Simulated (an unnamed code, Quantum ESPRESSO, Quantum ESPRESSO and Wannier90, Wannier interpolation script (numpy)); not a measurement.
# Berry curvature and Hall response of 1 ML Cr on W(110), 1 substrate layers

Aim: the intrinsic anomalous Hall and Nernst conductivities of 1 ML Cr on W(110), 1 substrate layers, and how far they are converged.

Method: PBE, plane waves, spinors with spin–orbit coupling; Wannier interpolation, in Quantum ESPRESSO and Wannier90.

## (1) Starting point

The cell holds 2 atoms: 1 W and 1 Cr. Its edges and angles: a = 2.741 Å, b = 2.741 Å, c = 16.126 Å, α = 90.0°, β = 90.0°, γ = 109.5°. pseudomorphic film on the measured substrate lattice, hard-sphere layer spacings, unrelaxed, 14 A of vacuum. Vacuum lies along c.

 

## (2) SCF on spinors

Anomalous and spin Hall currents need spin–orbit coupling here, so the states are spinors from the start. The run fixes the density and the energy scale for the windows of the Wannier step. With the coupling on, the direction of the moments lowers the symmetry and decides which components may be finite.

Starting order: parallel moments, majority spin along (0.00, 0.00, 1.00).

scf.in

```
&control
  calculation = 'scf', prefix = 'w', outdir = './tmp', pseudo_dir = './pseudo'
/
&system
  ibrav = 0, nat = 2, ntyp = 2
  ecutwfc = 96
  occupations = 'smearing', smearing = 'fd', degauss = 0.003675
  nbnd = 55
  noncolin = .true., lspinorb = .true.
  starting_magnetization(2) = 0.268, angle1(2) = 0.0000, angle2(2) = 0.0000
/
&electrons
  conv_thr = 1e-09, mixing_beta = 0.4, mixing_mode = 'TF', electron_maxstep = 100
/
CELL_PARAMETERS angstrom
 1.58234500 -2.23777400 0.00000000
 1.58234500 2.23777400 0.00000000
 0.00000000 0.00000000 16.12615700
ATOMIC_SPECIES
 W 1.0 W.upf
 Cr 1.0 Cr.upf
ATOMIC_POSITIONS crystal
 W 0.00000000 0.00000000 0.43407700
 Cr 0.50000000 0.50000000 0.56592300
K_POINTS automatic
 8 8 1 0 0 0
```

Launch:

```console
$ OMP_NUM_THREADS=1 mpirun -n 2 pw.x -nk 2 -in scf.in > scf.out
```

The log of the run:

```text
[excerpt: banner, timings and solver notes left out]
Program PWSCF v.7.5 starts
     bravais-lattice index     =            0
     lattice parameter (alat)  =       5.1792  a.u.
     unit-cell volume          =     770.6814 (a.u.)^3
     number of atoms/cell      =            2
     number of atomic types    =            2
     number of electrons       =        28.00
     number of Kohn-Sham states=           55
     kinetic-energy cutoff     =      96.0000  Ry
     charge density cutoff     =     384.0000  Ry
     scf convergence threshold =      1.0E-09
     mixing beta               =       0.4000
     number of iterations used =            8  TF        mixing
     Exchange-correlation= PBE
                           (   1   4   3   4   0   0   0)
     Noncollinear calculation with spin-orbit
     celldm(1)=   5.179176  celldm(2)=   0.000000  celldm(3)=   0.000000
     celldm(4)=   0.000000  celldm(5)=   0.000000  celldm(6)=   0.000000
     crystal axes: (cart. coord. in units of alat)
               a(1) = (   0.577350  -0.816497   0.000000 )
               a(2) = (   0.577350   0.816497   0.000000 )
               a(3) = (   0.000000   0.000000   5.883951 )
     reciprocal axes: (cart. coord. in units 2 pi/alat)
               b(1) = (  0.866025 -0.612372  0.000000 )
[... cut ...]
     estimated scf accuracy    <       0.00000354 Ry
     total magnetization       =    -0.00    -0.00     2.78 Bohr mag/cell
     absolute magnetization    =     3.76 Bohr mag/cell
     iteration # 37     ecut=    96.00 Ry     beta= 0.40
     total energy              =    -329.76113722 Ry
     estimated scf accuracy    <       0.00000323 Ry
     total magnetization       =     0.00     0.00     2.78 Bohr mag/cell
     absolute magnetization    =     3.76 Bohr mag/cell
     iteration # 38     ecut=    96.00 Ry     beta= 0.40
     total energy              =    -329.76134396 Ry
     estimated scf accuracy    <       0.00000284 Ry
     total magnetization       =    -0.00    -0.00     2.78 Bohr mag/cell
     absolute magnetization    =     3.76 Bohr mag/cell
     iteration # 39     ecut=    96.00 Ry     beta= 0.40
     total energy              =    -329.76140877 Ry
     estimated scf accuracy    <       0.00000425 Ry
     total magnetization       =    -0.00    -0.00     2.78 Bohr mag/cell
     absolute magnetization    =     3.76 Bohr mag/cell
     iteration # 40     ecut=    96.00 Ry     beta= 0.40
     total energy              =    -329.76122235 Ry
     estimated scf accuracy    <       0.00000417 Ry
     total magnetization       =    -0.00     0.00     2.78 Bohr mag/cell
     absolute magnetization    =     3.76 Bohr mag/cell
     iteration # 41     ecut=    96.00 Ry     beta= 0.40
     iteration # 41     ecut=    96.00 Ry     beta= 0.40
```

It took 18 min on 2 MPI ranks of Arm Neoverse V2, shared host.

The run was cut off at its time limit.

## (3) What came out

```json
{"Hall conductivities": "none obtained"}
```

In words: The self-consistent run was stopped at its time limit, so no Wannier model was built.

[Logs and program files are shortened in this print: banners, set-up blocks, solver, clock and traceback lines can be left out without a mark of their own.]

[Logs are printed without paths, hosts, clocks, repeated set-up lines and the standing remarks that a program may print on its own settings, such as how far it seeks lower states.]

[Hosts, paths, dates, database ids (printed as entryN), source tags and the programs' standing remarks are cut or masked in the printed files.]

[Where a cell is said to come from a database of computed structures, the database is the Materials Project.]

[Lattice constants of own cells that a recipe calls measured were typed without a cited source.]
